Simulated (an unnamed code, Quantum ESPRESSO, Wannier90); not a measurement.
# zigzag In chain, bond 2.95 Å, width 1.2 Å: Wannier functions and conductance, part 3 of 5

How many channels does the wire offer, and does a small Wannier basis get them right? The wire: zigzag In chain, bond 2.95 Å, width 1.2 Å.

Quantum ESPRESSO 7.5 and Wannier90 3.1.0; plane-wave DFT, PBE, GBRV ultrasoft pseudopotentials; cross-check by the unnamed code with PAW datasets.

So far. Step 2 (SCF with pw.x): The run needed 12 iterations to bring the estimated error under 1e-07 Ry; the largest force on any atom, held or free, is 0.20 eV/Å.

## (6) Localisation, bands and conductance

Level of this step: maximally localised Wannier functions and ballistic conductance; plane-wave DFT, PBE, GBRV ultrasoft pseudopotentials (Wannier90).

After disentangling and localising, transport_mode = bulk builds principal layers from hoppings within dist_cutoff and counts open channels.

wan.win

```
num_wann = 8
num_bands = 27
num_iter = 200
num_print_cycles = 20
conv_tol = 1e-8
conv_window = 5
guiding_centres = true
dis_num_iter = 1500
dis_conv_tol = 1e-8
dis_win_min = -12.6111
dis_win_max = 7.3889
dis_froz_max = -0.1111
search_shells = 120
fermi_energy = -1.6111

transport = true
transport_mode = bulk
one_dim_axis = z
dist_cutoff = 16.07
dist_cutoff_mode = one_dim
tran_win_min = -4.0
tran_win_max = 2.0
tran_energy_step = 0.02

bands_plot = true
bands_num_points = 96
begin kpoint_path
G 0.0 0.0 0.0 Z 0.0 0.0 0.5
end kpoint_path

begin projections
In:s;p
end projections

begin unit_cell_cart
ang
  9.0000000000 0.0000000000 0.0000000000
  0.0000000000 8.0000000000 0.0000000000
  0.0000000000 0.0000000000 5.3898051913
end unit_cell_cart

begin atoms_frac
  In -0.0666666667 0.0000000000 0.0000000000
  In 0.0666666667 0.0000000000 0.5000000000
end atoms_frac

mp_grid = 1 1 6
begin kpoints
  0.0 0.0 0.0000000000
  0.0 0.0 0.1666666667
  0.0 0.0 0.3333333333
  0.0 0.0 0.5000000000
  0.0 0.0 0.6666666667
  0.0 0.0 0.8333333333
end kpoints
```

Launch:

```bash
$ OMP_NUM_THREADS=1 wannier90.x wan > wan.run.log
```

Log:

```text
[banner, memory and clock lines left out]
+---------------------------------------------------+
             |                                                   |
             |                   WANNIER90                       |
             |                                                   |
             +---------------------------------------------------+
             |                                                   |
             |        Welcome to the Maximally-Localized         |
             |        Generalized Wannier Functions code         |
             |                             |
             |                                                   |
             |                                                   |
             |  Wannier90 Developer Group:                       |
             |    Giovanni Pizzi    (EPFL)                       |
             |    Valerio Vitale    (Cambridge)                  |
             |    David Vanderbilt  (Rutgers University)         |
             |    Nicola Marzari    (EPFL)                       |
             |    Ivo Souza         (Universidad del Pais Vasco) |
             |    Arash A. Mostofi  (Imperial College London)    |
             |    Jonathan R. Yates (University of Oxford)       |
             |                                                   |
             |  For the full list of Wannier90 3.x authors,      |
             |  please check the code documentation and the      |
             |  README on the GitHub page of the code            |
             |                                                   |
             |                                                   |
             |                                                   |
             |  [ref] "Wannier90 as a community code:            |
             |        new features and applications",            |
             |        165902 (2020).                             |
             |            |
             |                                                   |
             |  in any publications arising from the use of      |
             |                                                   |
             |  [ref] "Maximally Localized Generalised Wannier   |
             |         Functions for Composite Energy Bands"     |
             |         N. Marzari and D. Vanderbilt              |
             |         Phys. Rev. B 56 12847 (1997)              |
             |                                                   |
             |  [ref] "Maximally Localized Wannier Functions     |
             |         for Entangled Energy Bands"               |
             |         I. Souza, N. Marzari and D. Vanderbilt    |
             |         Phys. Rev. B 65 035109 (2001)             |
             |                                                   |
             |                                                   |
             | Copyright (c) 1996-2020                           |
             |        The Wannier90 Developer Group and          |
             |        individual contributors                    |
             |                                                   |
             |      Release: 3.1.0        5th March    2020      |
             |                                                   |
             | This program is free software; you can            |
             | redistribute it and/or modify it under the terms  |
             | of the GNU General Public License as published by |
             | the Free Software Foundation; either version 2 of |
             | the License, or (at your option) any later version|
             |                                                   |
             | This program is distributed in the hope that it   |
             | will be useful, but WITHOUT ANY WARRANTY; without |
             | even the implied warranty of MERCHANTABILITY or   |
             | FITNESS FOR A PARTICULAR PURPOSE. See the GNU     |
             | General Public License for more details.          |
             |                                                   |
             | You should have received a copy of the GNU General|
             | Public License along with this program; if not,   |
             | write to the Free Software Foundation, Inc.,      |
             | 675 Mass Ave, Cambridge, MA 02139, USA.           |
             |                                                   |
             +---------------------------------------------------+
[date or host left out]
             +---------------------------------------------------+

 ******************************************************************************
 * -> Using CODATA 2006 constant values                                       *
 *    (                      *
 * -> Using Bohr value from CODATA                                            *
 ******************************************************************************

 Running in serial (with parallel executable)

                                    ------
                                    SYSTEM
                                    ------

                              Lattice Vectors (Ang)
                    a_1     9.000000   0.000000   0.000000
                    a_2     0.000000   8.000000   0.000000
                    a_3     0.000000   0.000000   5.389805

                   Unit Cell Volume:     388.06597  (Ang^3)

                        Reciprocal-Space Vectors (Ang^-1)
                    b_1     0.698132   0.000000   0.000000
                    b_2     0.000000   0.785398   0.000000
                    b_3     0.000000   0.000000   1.165754

 *----------------------------------------------------------------------------*
 |   Site       Fractional Coordinate          Cartesian Coordinate (Ang)     |
 +----------------------------------------------------------------------------+
 | In   1  -0.06667   0.00000   0.00000   |   -0.60000   0.00000   0.00000    |
 | In   2   0.06667   0.00000   0.50000   |    0.60000   0.00000   2.69490    |
 *----------------------------------------------------------------------------*
                                ------------
                                K-POINT GRID
                                ------------

             Grid size =  1 x  1 x  6      Total points =    6

 *---------------------------------- MAIN ------------------------------------*
 |  Number of Wannier Functions               :                 8             |
 |  Number of Objective Wannier Functions     :                 8             |
 |  Number of input Bloch states              :                27             |
[...]
WF centre and spread    3  ( -1.146965, -0.000000,  0.005131 )     3.97941023
  WF centre and spread    4  ( -0.597525,  0.000000, -0.000000 )     2.95735492
  WF centre and spread    5  (  0.617841,  0.000000,  2.688913 )     2.24755016
  WF centre and spread    6  (  1.189264, -0.000001,  4.044780 )     8.82267844
  WF centre and spread    7  (  1.146798,  0.000000,  2.700036 )     3.97959130
  WF centre and spread    8  (  0.597544, -0.000000,  2.694902 )     2.95735753
  Sum of centres and spreads ( -0.000217, -0.000002, 13.477610 )    36.01410242

      1    -0.920E+01    16.6039436579       36.0141024042       0.23  <-- CONV
        O_D=      2.6713512 O_OD=     12.5925535 O_TOT=     36.0141024 <-- SPRD
 Delta: O_D= -0.5168555E+01 O_OD= -0.4031212E+01 O_TOT= -0.9199767E+01 <-- DLTA
 Cycle:     20
[...]
Sum of centres and spreads (  0.000219, -0.000001, 13.476618 )    27.30225708

     20    -0.222E-01     0.7144365564       27.3022570625       0.23  <-- CONV
        O_D=      0.0311573 O_OD=      6.5209021 O_TOT=     27.3022571 <-- SPRD
 Delta: O_D= -0.3509497E-02 O_OD= -0.1867560E-01 O_TOT= -0.2218509E-01 <-- DLTA
 Cycle:     40
[...]
Sum of centres and spreads (  0.000063,  0.000002, 13.475255 )    26.88554136

     40    -0.930E-02     0.4486646417       26.8855413446       0.24  <-- CONV
        O_D=      0.0114345 O_OD=      6.1239092 O_TOT=     26.8855413 <-- SPRD
 Delta: O_D=  0.7697839E-03 O_OD= -0.1006773E-01 O_TOT= -0.9297945E-02 <-- DLTA
 Cycle:     60
[...]
Sum of centres and spreads (  0.000605,  0.000011, 13.472177 )    26.77080875

     60    -0.268E-02     0.3210772962       26.7708087354       0.25  <-- CONV
        O_D=      0.0099950 O_OD=      6.0106161 O_TOT=     26.7708087 <-- SPRD
 Delta: O_D= -0.2727708E-03 O_OD= -0.2409731E-02 O_TOT= -0.2682501E-02 <-- DLTA
 Cycle:     80
[...]
Sum of centres and spreads ( -0.000682,  0.000023, 13.474811 )    26.75303079

     80    -0.155E-03     0.2091712101       26.7530307747       0.25  <-- CONV
        O_D=      0.0106952 O_OD=      5.9921380 O_TOT=     26.7530308 <-- SPRD
 Delta: O_D= -0.4531440E-04 O_OD= -0.1095054E-03 O_TOT= -0.1548198E-03 <-- DLTA
 Cycle:    100
[...]
Sum of centres and spreads (  0.000368,  0.000047, 13.473909 )    26.74736599

    100    -0.110E-03     0.0749101789       26.7473659759       0.26  <-- CONV
        O_D=      0.0112706 O_OD=      5.9858977 O_TOT=     26.7473660 <-- SPRD
 Delta: O_D=  0.2317074E-04 O_OD= -0.1330171E-03 O_TOT= -0.1098464E-03 <-- DLTA

 Writing checkpoint file wan.chk... done

 Cycle:    120
[...]
Sum of centres and spreads (  0.000162,  0.000075, 13.474013 )    26.74631738

    120    -0.126E-04     0.0528692827       26.7463173629       0.27  <-- CONV
        O_D=      0.0114703 O_OD=      5.9846494 O_TOT=     26.7463174 <-- SPRD
 Delta: O_D= -0.7492908E-05 O_OD= -0.5112674E-05 O_TOT= -0.1260558E-04 <-- DLTA
 Cycle:    140
[...]
Sum of centres and spreads ( -0.000101,  0.000188, 13.474054 )    26.74575258

    140    -0.791E-06     0.0187120994       26.7457525607       0.28  <-- CONV
        O_D=      0.0118197 O_OD=      5.9837352 O_TOT=     26.7457526 <-- SPRD
 Delta: O_D= -0.8147318E-06 O_OD=  0.2407219E-07 O_TOT= -0.7906596E-06 <-- DLTA
 Cycle:    160
[...]
Sum of centres and spreads ( -0.000047,  0.000214, 13.474045 )    26.74575206

    160    -0.428E-08     0.0019699402       26.7457520442       0.28  <-- CONV
        O_D=      0.0118201 O_OD=      5.9837343 O_TOT=     26.7457520 <-- SPRD
 Delta: O_D=  0.1108659E-07 O_OD= -0.1536639E-07 O_TOT= -0.4279801E-08 <-- DLTA

             <<<     Delta < 1.000E-08  over  5 iterations     >>>
             <<< Wannierisation convergence criteria satisfied >>>

 Final State
  WF centre and spread    1  (  0.024805, -0.000161,  0.000127 )     3.01947876
  WF centre and spread    2  ( -0.001585, -0.000002,  1.347419 )     5.05006326
  WF centre and spread    3  ( -1.429233, -0.000123, -0.000258 )     2.34599656
  WF centre and spread    4  ( -0.597525,  0.000498, -0.000000 )     2.95734308
  WF centre and spread    5  ( -0.024929, -0.000009,  2.695029 )     3.01960474
  WF centre and spread    6  (  0.001715, -0.000001,  4.042183 )     5.05006351
  WF centre and spread    7  (  1.429161, -0.000007,  2.694644 )     2.34583281
  WF centre and spread    8  (  0.597544,  0.000028,  2.694902 )     2.95736930
  Sum of centres and spreads ( -0.000046,  0.000222, 13.474044 )    26.74575201

         Spreads (Ang^2)       Omega I      =    20.750197645
        ================       Omega D      =     0.011820400
                               Omega OD     =     5.983733953
    Final Spread (Ang^2)       Omega Total  =    26.745751998

 Writing checkpoint file wan.chk... done

 *---------------------------------------------------------------------------*
 |                               PLOTTING                                    |
 *---------------------------------------------------------------------------*

 Translated centres
    translation centre in fractional coordinate:  0.000000  0.000000  0.250000
  WF centre     1  (  0.024805, -0.000161,  0.000127 )
  WF centre     2  ( -0.001585, -0.000002,  1.347419 )
  WF centre     3  ( -1.429233, -0.000123, -0.000258 )
  WF centre     4  ( -0.597525,  0.000498, -0.000000 )
  WF centre     5  ( -0.024929, -0.000009,  2.695029 )
  WF centre     6  (  0.001715, -0.000001,  4.042183 )
  WF centre     7  (  1.429161, -0.000007,  2.694644 )
  WF centre     8  (  0.597544,  0.000028,  2.694902 )

 Calculating interpolated band-structure

 *---------------------------------------------------------------------------*
 |                              TRANSPORT                                    |
 *---------------------------------------------------------------------------*

 Calculation of Quantum Conductance and DoS: bulk mode

 Maximum imaginary part of the real-space Hamiltonian:     0.000415

     Maximum real part of the real-space Hamiltonian at each lattice point
            Lattice point R           Max |H_ij(R)|
                  -4                     0.000000
                  -3                     0.035096
                  -2                     0.167167
                  -1                     1.801624
                   0                     2.799543
                   1                     1.801624
                   2                     0.167167
                   3                     0.035096
                   4                     0.000000

 Number of unit cells inside the principal layer:     3
 Number of Wannier Functions inside the principal layer:    24

 Calculating quantum conductance and density of states... done

 All done: wannier90 exiting
[key lines of the parts left out:]
|  Fermi energy (eV)                         :            -1.611             |
```

Read from the output:

```
lead channels at the Fermi level, one spin                                        : 2.000
total spread                                                                      : 26.75 Å²
gauge-invariant spread                                                            : 20.75 Å²
largest misfit to plane-wave levels between mesh points, inside the frozen window : 0.009199 eV
```

Per spin. Table of quantum conductance of the perfect wire, open channels by energy, zero at the Fermi level:

```tsv
energy (eV)	quantum conductance of the perfect wire, open channels
-4.000	1
-3.800	1
-3.600	1
-3.400	1
-3.200	1
-3.000	1
-2.800	1
-2.600	1
-2.400	1
-2.200	8.8e-7
-2.000	2.2e-8
-1.800	4.0e-9
-1.600	2.0e-9
-1.400	1.0e-9
-1.200	1.0e-9
-1.020	1.0e-9
-0.800	3.0e-9
-0.600	1.4e-7
-0.400	1.84
-0.200	1
0.000	2
0.200	2
0.400	2
0.600	2
0.800	2
1.000	2
1.200	3.00
1.400	3
1.600	3
1.800	3
2.000	3.00
```

Wannier functions:

```tsv
no.	x (Å)	y (Å)	z (Å)	spread (Å²)
1	0.02481	-1.61e-4	1.27e-4	3.019
2	-0.001585	-2.00e-6	1.347	5.05
3	-1.429	-1.23e-4	-2.58e-4	2.346
4	-0.5975	4.98e-4	0	2.957
5	-0.02493	-9.00e-6	2.695	3.02
6	0.001715	-1.00e-6	4.042	5.05
7	1.429	-7.00e-6	2.695	2.346
8	0.5975	2.80e-5	2.695	2.957
```

Electronic bands along the path, in eV, zero at the Fermi level; # counts the bands kept:

```tsv
point	#1	#2	#3	#4	#5	#6	#7
Γ	-6.28	-2.29	-0.38	-0.09	1.19	2.03	3.34
halfway	-5.95	-3.42	-0.37	0.25	1.68	2.51	3.69
Z	-4.97	-4.97	0.48	0.48	1.21	1.21	4.26
```

The electronic bands as a text plot (rows in eV, shown from -6.3 to 3.7 only):

```
    3.5 |******                  ***************
    3.1 |      ******************
    2.7 |                 ************
    2.2 |             ****            *********
    1.8 |*****************************         *********
    1.4 | ********                    **********        *********
    1.0 |*                                      *****************
    0.6 |                                 *************   *******
    0.2 |           **********************         ***********
   -0.2 |***********          *********************
   -0.7 |          ***********
   -1.1 |
   -1.5 |
   -1.9 |
   -2.3 |***********
   -2.7 |           *********
   -3.2 |                    *******
   -3.6 |                           *******
   -4.0 |                                  *******
   -4.4 |                                         ********
   -4.8 |                                                 *******
   -5.2 |                                             **********
   -5.7 |                                *************
   -6.1 |********************************
         Γ                                                      Z
```

Bands and channels are those of the Wannier model: bands that were not projected, and all outside the frozen window, are missing or only approximate.

## (7) Neighbour list from wannier90 -pp, with dis_num_iter = 10

How much does a setting matter? One run is repeated with a change.

wan_w.win is the input of step 6 with these lines changed:

```diff
@@ -7,3 +7,3 @@
 guiding_centres = true
-dis_num_iter = 1500
+dis_num_iter = 10
 dis_conv_tol = 1e-8
```

Launch:

```bash
$ OMP_NUM_THREADS=1 wannier90.x -pp wan_w > wan_w.pp.log
```

## (8) Overlaps and projections

The same post-processing, on the changed run.

wan_w.p2w.in

```
&inputpp
  prefix = 'nscf'
  outdir = './out'
  seedname = 'wan_w'
  write_mmn = .true.
  write_amn = .true.
  write_unk = .false.
/
```

Launch:

```bash
$ OMP_NUM_THREADS=1 mpirun -n 2 pw2wannier90.x -in wan_w.p2w.in > wan_w.p2w.out
```

(Continued in part 4 of 5.)

[Logs are printed without paths, hosts, clocks, repeated set-up lines and the standing remarks that a program may print on its own settings, such as how far it seeks lower states.]

[Hosts, paths, dates, database ids (printed as entryN), source tags and the programs' standing remarks are cut or masked in the printed files.]

[Maps of the electrostatic potential energy from the unnamed code leave out the sawtooth potential of an applied field or a dipole correction, so their vacuum need not be flat; planar profiles and work functions include it.]
